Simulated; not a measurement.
**Current across vacuum gaps: Zn(0001) / 4.0 Å vacuum / Zn(0001) and others**

Wanted: the decay constant and apparent barrier from a series of gaps about Zn(0001) / 4.0 Å vacuum / Zn(0001).

Method: plane-wave DFT, PBE, PAW files; density and current solved under bias between two reservoirs (Landauer), atoms on ideal sites; PAW set soft_1.

### Step 1. Set-up

The cell holds 20 atoms: 20 Zn. Its edges and angles: a = 2.665 Å, b = 2.665 Å, c = 62.520 Å, α = 90.0°, β = 90.0°, γ = 120.0°. It derives from Zn. Regions: left lead, 10 atoms (10 Zn); right lead, 10 atoms (10 Zn). Vacuum lies along c.

### Step 2. The sweep at 4.0 Å

The density is solved on a 8×8 mesh with one point along the slab's normal, since vacuum closes the cell; the transmission takes a finer 24×24 mesh, because tunnelling weighs small parts of the zone. The current is taken at 300 K, and the energy step of 0.036 eV resolves that Fermi function; the density is filled with the wider smearing of 0.1 eV, which the coarser mesh needs. The outer part of each lead acts as a reservoir.

Contents of input.yaml:

```yaml
crystal:
  lattice:
    - [2.6648, 0.0, 0.0]
    - [-1.3324, 2.307784496, 0.0]
    - [0.0, 0.0, 62.5203]
  atoms:
    - { symbol: Zn, position: [0.3333333333, 0.6666666667, 0.1119636342] }
    - { symbol: Zn, position: [0.6666666667, 0.3333333333, 0.1515243849] }
    - { symbol: Zn, position: [0.3333333333, 0.6666666667, 0.1910851355] }
    - { symbol: Zn, position: [0.6666666667, 0.3333333333, 0.2306458862] }
    - { symbol: Zn, position: [0.3333333333, 0.6666666667, 0.2702066369] }
    - { symbol: Zn, position: [0.6666666667, 0.3333333333, 0.3097673876] }
    - { symbol: Zn, position: [0.3333333333, 0.6666666667, 0.3493281382] }
    - { symbol: Zn, position: [0.6666666667, 0.3333333333, 0.3888888889] }
    - { symbol: Zn, position: [0.3333333333, 0.6666666667, 0.4284496396] }
    - { symbol: Zn, position: [0.6666666667, 0.3333333333, 0.4680103902] }
    - { symbol: Zn, position: [0.6666666667, 0.3333333333, 0.5319896098] }
    - { symbol: Zn, position: [0.3333333333, 0.6666666667, 0.5715503604] }
    - { symbol: Zn, position: [0.6666666667, 0.3333333333, 0.6111111111] }
    - { symbol: Zn, position: [0.3333333333, 0.6666666667, 0.6506718618] }
    - { symbol: Zn, position: [0.6666666667, 0.3333333333, 0.6902326124] }
    - { symbol: Zn, position: [0.3333333333, 0.6666666667, 0.7297933631] }
    - { symbol: Zn, position: [0.6666666667, 0.3333333333, 0.7693541138] }
    - { symbol: Zn, position: [0.3333333333, 0.6666666667, 0.8089148645] }
    - { symbol: Zn, position: [0.6666666667, 0.3333333333, 0.8484756151] }
    - { symbol: Zn, position: [0.3333333333, 0.6666666667, 0.8880363658] }
kpoints:
  mp_grid: { grid: [8, 8, 1] }
hamiltonian:
  xc: pbe
  pseudopotentials: { kind: paw, paw: { folder: soft_1 } }
scf:
  occupations: { method: fermi_dirac, width: 0.1 }
  max_iter: 80
output:
  current_voltage:
    leads: [[4, 6], [14, 16]]
    bias: [0.4, 0.8]
    kmesh: [24, 24]
    de: 0.036
    electrode_ends: [9, 10]
  write_potential: true
  write_density: true
  volumetric_format: npy
  elf: true
```

On the command line:

```bash
$ dft run input.yaml --threads 4 --pin off --max-ram 15360MiB --backend cpu --events-out ev --progress --plain --runs-dir out
```

Numbers of over 12 decimals in the logs are rounded to 6 here.

Log:

```text
Engine: dft, aarch64-unknown-linux-gnu
Pseudopotentials: kind: paw
Pseudopotential: Zn, paw, valence charge 12, recommended cutoff 420 eV (normal), soft_1/Zn.paw
Functional definition: PBE
  parameter kappa = 0.804
  parameter beta = 0.066725
  exchange = pbe_x(kappa = kappa, mu = beta*pi^2/3)
  correlation = pbe_c(beta = beta)
Crystal: 20 atoms, lattice volume = 384.486 Å³
Basis set: ecut = 420 eV, 7679 PW (Γ)
Bands: 144, of which v1, the nominal top of the filled ones, is band 120 counted from 1 (119 counted from 0)
Symmetry: 12 space group operations
Space group: P-6m2 (ITA 187), of the structure as read, at distance tolerance 7.3e-5 Å
k-points: 10 of 64 (time reversal used)
Non-local potential: Zn, projectors of the file, l = 0: 2, l = 1: 2, l = 2: 3, l = 3: 1
PAW form: soft (Blöchl's): semilocal exchange-correlation on the pseudo side does not see the compensation charge
PAW one-centre angular grid: Zn, 590 points (default); XC on 64 Gauss nodes
Initial density: superposition of atomic densities (neutral atoms: chi_scale 0, normalization atom)
Initial wavefunctions: pseudopotential atomic-orbital guess
Functional: x = pbe(κ = 0.804, μ = 0.219515), c = pbe(β = 0.066725)
SCF iter   1: F=—  HF=-66381.954535 eV  |F-HF|=—  |Δ(HF+E_count)|=         —  Δρ=4.84e-2  dr2=7.77e0  ethr=3.10e-3  ⟨swp⟩=9.6  Hψ=7567  notcnv=0  defer=52
preconditioner: auto → LDOS  [metal: Δε(μ)=0.163 eV  Ē_g=10.081 eV  σ=0.100 eV  W_gap=0.39  n_scr=50 (ndim 8)  ℏωp=29.3 eV  f_vac=0.188  D(μ)=5.65/eV (n_scr^D=32)  β→1.0]
SCF iter   2: F=—  HF=-66386.898173 eV  |F-HF|=—  |Δ(HF+E_count)|=    4.94e0  Δρ=9.25e-2  dr2=1.62e1  ethr=3.10e-3  ⟨swp⟩=3.0  Hψ=3304  notcnv=0  defer=76  recentre
SCF iter   3: F=—  HF=-66380.091634 eV  |F-HF|=—  |Δ(HF+E_count)|=    6.81e0  Δρ=1.18e-2  dr2=5.17e-1  ethr=3.10e-3  ⟨swp⟩=2.2  Hψ=3030  notcnv=0  defer=74
SCF iter   4: F=—  HF=-66379.925222 eV  |F-HF|=—  |Δ(HF+E_count)|=   1.66e-1  Δρ=2.96e-3  dr2=1.52e-2  ethr=2.15e-4  ⟨swp⟩=2.0  Hψ=2992  notcnv=0  defer=74
SCF iter   5: F=—  HF=-66379.929151 eV  |F-HF|=—  |Δ(HF+E_count)|=   3.93e-3  Δρ=1.49e-3  dr2=5.47e-3  ethr=6.34e-6  ⟨swp⟩=2.2  Hψ=2589  notcnv=0  defer=74
SCF iter   6: F=—  HF=-66379.927412 eV  |F-HF|=—  |Δ(HF+E_count)|=   1.74e-3  Δρ=1.47e-4  dr2=9.47e-5  ethr=2.28e-6  ⟨swp⟩=2.0  Hψ=2459  notcnv=0  defer=74
SCF iter   7: F=—  HF=-66379.927570 eV  |F-HF|=—  |Δ(HF+E_count)|=   1.58e-4  Δρ=4.52e-5  dr2=1.37e-5  ethr=3.95e-8  ⟨swp⟩=3.4  Hψ=3418  notcnv=0  defer=74
SCF iter   8: F=—  HF=-66379.927574 eV  |F-HF|=—  |Δ(HF+E_count)|=   3.40e-6  Δρ=1.39e-5  dr2=6.43e-7  ethr=5.69e-9  ⟨swp⟩=2.0  Hψ=2427  notcnv=0  defer=74
SCF iter   9: F=—  HF=-66379.927574 eV  |F-HF|=—  |Δ(HF+E_count)|=   4.16e-7  Δρ=9.44e-6  dr2=1.97e-7  ethr=4.17e-11  ⟨swp⟩=14.1  Hψ=6955  notcnv=0
SCF iter  10: F=-66379.927574 eV  HF=-66379.927574 eV  |F-HF|=1.39e-8  |Δ(HF+E_count)|=   4.90e-8  Δρ=2.11e-6  dr2=3.05e-8  ethr=4.17e-11  ⟨swp⟩=3.5  Hψ=3750  notcnv=0
SCF 1 converged in 10 iterations: F = -66379.927574 eV  dr2 = 3.05e-8
  greatest PAW one-centre occupation: 0.982 electrons in one spin orbital (limit 2), on the Zn atom at site 19 (counted from 0), in its partial waves of l = 2
bias +0 V, iteration  1: dr2 6.88e-2 eV, mean Fermi level 7.7524 eV
bias +0 V, iteration  2: dr2 1.04e-3 eV, mean Fermi level 7.7475 eV
bias +0 V, iteration  3: dr2 5.63e-4 eV, mean Fermi level 7.7493 eV
bias +0 V, iteration  4: dr2 7.78e-5 eV, mean Fermi level 7.7490 eV
bias +0 V, iteration  5: dr2 5.07e-6 eV, mean Fermi level 7.7488 eV
bias +0 V, iteration  6: dr2 3.41e-7 eV, mean Fermi level 7.7487 eV
bias +0 V, iteration  7: dr2 4.97e-8 eV, mean Fermi level 7.7487 eV
bias +0.4 V, iteration  1: dr2 2.64e1 eV, mean Fermi level 7.7739 eV
bias +0.4 V, iteration  2: dr2 6.28e0 eV, mean Fermi level 7.7461 eV
bias +0.4 V, iteration  3: dr2 3.77e-2 eV, mean Fermi level 7.7435 eV
bias +0.4 V, iteration  4: dr2 1.66e-3 eV, mean Fermi level 7.7426 eV
bias +0.4 V, iteration  5: dr2 1.60e-4 eV, mean Fermi level 7.7422 eV
bias +0.4 V, iteration  6: dr2 2.20e-5 eV, mean Fermi level 7.7423 eV
bias +0.4 V, iteration  7: dr2 2.04e-6 eV, mean Fermi level 7.7423 eV
bias +0.4 V, iteration  8: dr2 2.61e-7 eV, mean Fermi level 7.7423 eV
bias +0.4 V, iteration  9: dr2 6.77e-8 eV, mean Fermi level 7.7423 eV
bias +0.8 V, iteration  1: dr2 5.47e-3 eV, mean Fermi level 7.7410 eV
bias +0.8 V, iteration  2: dr2 1.13e-3 eV, mean Fermi level 7.7429 eV
bias +0.8 V, iteration  3: dr2 7.13e-5 eV, mean Fermi level 7.7439 eV
bias +0.8 V, iteration  4: dr2 3.37e-6 eV, mean Fermi level 7.7444 eV
bias +0.8 V, iteration  5: dr2 2.76e-6 eV, mean Fermi level 7.7444 eV
bias +0.8 V, iteration  6: dr2 2.41e-7 eV, mean Fermi level 7.7445 eV
bias +0.8 V, iteration  7: dr2 9.53e-9 eV, mean Fermi level 7.7445 eV
transmission: 224 of 2135 steps passed
transmission: 434 of 2135 steps passed
[...]
transmission: 2196 of 2196 steps passed
WARN: The output density's exchange-correlation potential varies sharply where the density is thin. Do not read a vacuum level from v_tot or v_xc, or from such a field of the output density. On a cell that repeats whose density bears no net charge and no dipole along the vacuum's axis use v_es (v_loc + v_h of the components); under efield.dipole_correction with no amplitude use v_es + v_field, which holds any externa [...]
SCF converged after 10 iterations
Free energy (F): -66379.927574 eV
Harris-Foulkes:  -66379.927574 eV  (|F-HF|=1.39e-8)
Internal energy: -66379.718552 eV  (E = F + TS)
E sigma→0 (E₀):  -66379.823063 eV
Entropy (-TS):   -0.209022 eV (-10.451 meV/atom)
Fermi energy:    7.754659 eV
--- Per-component energies (eV) ---
  E_band       = 226.000837
  E_kinetic    = 2940.115416
  E_local      = -303752.109213  (includes V_loc(G=0)·N_el)
  E_nonlocal   = 16340.175991
  E_hartree    = 147029.490669
  E_xc         = -1569.572679
  E_vxc        = -1021.884719  (∫ρ·V_xc dr)
  E_paw        = -37916.874973  (= ΣΔE_a)
  E_vpaw       = -8339.305053  (= ΣTr[D̂ρ^β])
  E_aug_tail   = -0.005389  (compensation charges beyond the density's cutoff)
  E_ewald      = 110549.061626
  E_smearing   = -0.209022  (= −TS)
  E_closure    = 0.000000  (closes the sum)
  Σ components = -66379.927574   (vs F -66379.927574, Δ=0.00e0)
--- Band table (eV; the first three rows and the last of 10) ---
  k-point 0: bands = [... 116 lower, 2.7629, 2.9022, 3.8482, 4.0961, 4.6771, 4.9569, 6.1319, 6.3935, ... 20 higher]
  k-point 1: bands = [... 116 lower, 3.2191, 3.3568, 4.2602, 4.4560, 5.3036, 5.5448, 6.5876, 6.8679, ... 20 higher]
  k-point 2: bands = [... 116 lower, 4.4306, 4.5571, 5.3988, 5.5229, 6.9627, 7.1582, 7.9780, 8.2839, ... 20 higher]
  k-point 9: bands = [... 116 lower, 7.9702, 8.0226, 8.0236, 8.0753, 9.1136, 9.1689, 9.1708, 9.2087, ... 20 higher]
--- Current–voltage curve ---
  leads      : [4, 6] from 7.00 to 29.26 and [14, 16] from 33.26 to 55.52 Å, reservoirs outside 21.17 and 41.35
  electrodes : end at 29.26 and 33.26 Å
  density    : 174 bands, filled at a thermal energy of 1.000e-1 eV; current at 300 K
  bias (V)   current (A)   every other point   every other energy   edges, levels   drop (V)   electrons moved   misfit (meV)   iterations
        +0      0.0000e0            0.0000e0             0.0000e0        0.0000e0     +0.000            0.00e0           55.2   7
      +0.4     5.5587e-6           5.4866e-6            5.5589e-6       1.7337e-9     +0.351           5.79e-3           64.2   9
      +0.8     1.0172e-5           9.9767e-6            1.0172e-5      3.6445e-10     +0.714           1.19e-2           75.9   7
  At 0 V the conductance is 1.5045e-5 S, 2.4464e14 S/m².
```

Run time: 5.5 min. Hardware: 4 threads of Arm Neoverse V1, shared host; peak memory 2 GiB; 19 min of CPU time.

This step gave:

- free energy: -66379.9276 eV
- energy at zero smearing: -66379.8231 eV
- Fermi energy: 7.755 eV
- conductance at 0 V: 2.45e14 S/m²
- conductance at 0 V per cell: 0.1942 G₀
- current at 0.4 V: 5.56e-6 A
- voltage drop at 0.4 V: 0.3515 V
- current at 0.8 V: 1.02e-5 A
- voltage drop at 0.8 V: 0.7136 V
- cell area: 6.150 Å²
- I/V at the lowest positive bias, per cell: 0.1794 G₀

Cell area 6.150 Å². Current through one cell, I against bias:

```csv
bias (V),"current through one cell, I (μA)"
0.000,0
0.400,5.56
0.800,10.2
```

Curves for up to five of the biases; the window between the two Fermi levels is ±V/2. Table of transmission per spin, zone mean by energy, zero at the mean Fermi level; read off at these points:

```csv
energy (eV),0 V,0.4 V,0.8 V
-0.684,-,-,0.134
-0.648,-,-,0.135
-0.576,-,-,0.144
-0.540,-,-,0.145
-0.504,-,-,0.152
-0.432,-,0.165,0.151
-0.396,-,0.168,0.150
-0.360,-,0.169,0.149
-0.324,-,0.170,0.148
-0.252,0.186,0.166,0.155
-0.216,0.189,0.165,0.157
-0.180,0.191,0.163,0.156
-0.144,0.193,0.166,0.154
-0.108,0.191,0.175,0.154
-0.072,0.193,0.179,0.155
-0.036,0.194,0.180,0.156
0.000,0.194,0.180,0.156
0.036,0.194,0.178,0.162
0.072,0.195,0.185,0.170
0.108,0.195,0.187,0.174
0.180,0.198,0.190,0.176
0.216,0.200,0.192,0.174
0.252,0.203,0.192,0.179
0.324,-,0.198,0.181
0.360,-,0.199,0.182
0.396,-,0.197,0.180
0.432,-,0.199,0.180
0.504,-,-,0.188
0.540,-,-,0.191
0.576,-,-,0.193
0.648,-,-,0.198
0.684,-,-,0.204
```

Open channels of the leads at 0 V, zone mean against energy, zero at the Fermi level:

```csv
energy (eV),channels left,channels right
-0.288,0.773,0.773
-0.252,0.710,0.710
-0.216,0.710,0.710
-0.180,0.710,0.710
-0.144,0.710,0.710
-0.108,0.710,0.710
-0.072,0.700,0.700
-0.036,0.679,0.679
0.000,0.658,0.658
0.036,0.637,0.637
0.072,0.637,0.637
0.108,0.627,0.627
0.144,0.644,0.644
0.180,0.623,0.623
0.216,0.602,0.602
0.252,0.608,0.608
0.288,0.616,0.616
```

The Hartree potential energy less that at 0 V, planar mean by z:

```csv
z (Å),0.4 V (eV),0.8 V (eV)
0,0.00671,-0.005
2,0.0817,0.144
4,0.155,0.292
6,0.201,0.395
8,0.200,0.399
10,0.198,0.396
12,0.194,0.390
14,0.187,0.377
16,0.181,0.365
18,0.175,0.355
20,0.172,0.352
22,0.176,0.363
24,0.171,0.354
26,0.169,0.344
28,0.167,0.345
30,0.151,0.315
32,-0.117,-0.230
34,-0.157,-0.312
36,-0.175,-0.357
38,-0.170,-0.345
40,-0.178,-0.357
42,-0.180,-0.359
44,-0.176,-0.350
46,-0.185,-0.367
48,-0.196,-0.388
50,-0.196,-0.389
52,-0.197,-0.392
54,-0.200,-0.395
56,-0.196,-0.390
58,-0.156,-0.325
60,-0.0870,-0.191
62,-0.0127,-0.0436
```

Electrostatic potential energy in the ca plane at fractional y = 0.333, with atoms of Zn within 0.2 Å of it. With pseudopotentials it is smooth inside the atoms' cores, unlike the true potential.

Ten even steps from '0' (-50 eV) to '9' (12 eV), each cell a mean:
```
99988999742479998899996325899988999999999999
99999999510048999999983001699999999999999999
99999998500038999999982000599999999999999999
99999999610158999999984002699999999999999999
99888999864589998889997546899888899999999999
99766899988899986678999888999866799999999999
99755899999999986568999999999755799999999999
99867899987899987679999878999866899999999999
```
Columns run along c (16.0 Å, from fractional 0.71 to 0.97 of the cell; values clipped at the 3rd and 97th percentile), rows up along a (2.7 Å). Atoms in or near the plane, at fractional coordinates: Zn at (0.77, 0.67), Zn at (0.85, 0.67).

ELF in the ca plane at fractional y = 0.333, with atoms of Zn within 0.2 Å of it. It is the smooth field of the valence electrons, not physical close to the nuclei.

Ten even steps from '0' (0.00) to '9' (0.46), each cell a mean:
```
55555554321234555455543213445555676420000000
47888764300024578787532001346788986420000000
47999864200023589997531000346899997420000000
46777764310034577777532001345677886420000000
55444554432344554445543323445444566420000000
54433445555555443334555555554433455420000000
44333445666665443334456666654333445421000000
54433445544455544344554444554433455420000000
```
Columns run along c (16.0 Å, from fractional 0.71 to 0.97 of the cell), rows up along a (2.7 Å). Atoms in or near the plane, at fractional coordinates: Zn at (0.77, 0.67), Zn at (0.85, 0.67).

Valence density in the ca plane at fractional y = 0.333, with atoms of Zn within 0.2 Å of it. It is the smooth field of the valence electrons, not physical close to the nuclei.

Ten steps, logarithmic in the rise over the least value, from '0' (0 e/Å³) to '9' (32 e/Å³), each cell a mean:
```
00111100134311011110012342100111100000000000
00111001268631001110013785200011000000000000
00011001279831001110014896210011000000000000
00111001257621001110013675200011000000000000
00111100123210011111001232100111100000000000
01122100011110012211001111000122100000000000
01122100011100012221000111000122100000000000
01122100111110011211001111000122100000000000
```
Columns run along c (16.0 Å, from fractional 0.71 to 0.97 of the cell), rows up along a (2.7 Å). Atoms in or near the plane, at fractional coordinates: Zn at (0.77, 0.67), Zn at (0.85, 0.67).

I/V at 0.4 V is 0.1794 G0 per cell.

By hand: at 0.8 V the transmission averages 0.164 per spin between −V/2 and V/2, so I ≈ G0 T V = 7.748×10⁻⁵ S × 0.164 × 0.8 V = 1.0e-5 A, against 1.0e-5 A from the program's sum.

[end of part 1 of 2]

[Logs are printed without paths, hosts, clocks, repeated set-up lines and the standing remarks that a program may print on its own settings, such as how far it seeks lower states.]

[Hosts, paths, dates, database ids (printed as entryN), source tags and the programs' standing remarks are cut or masked in the printed files.]
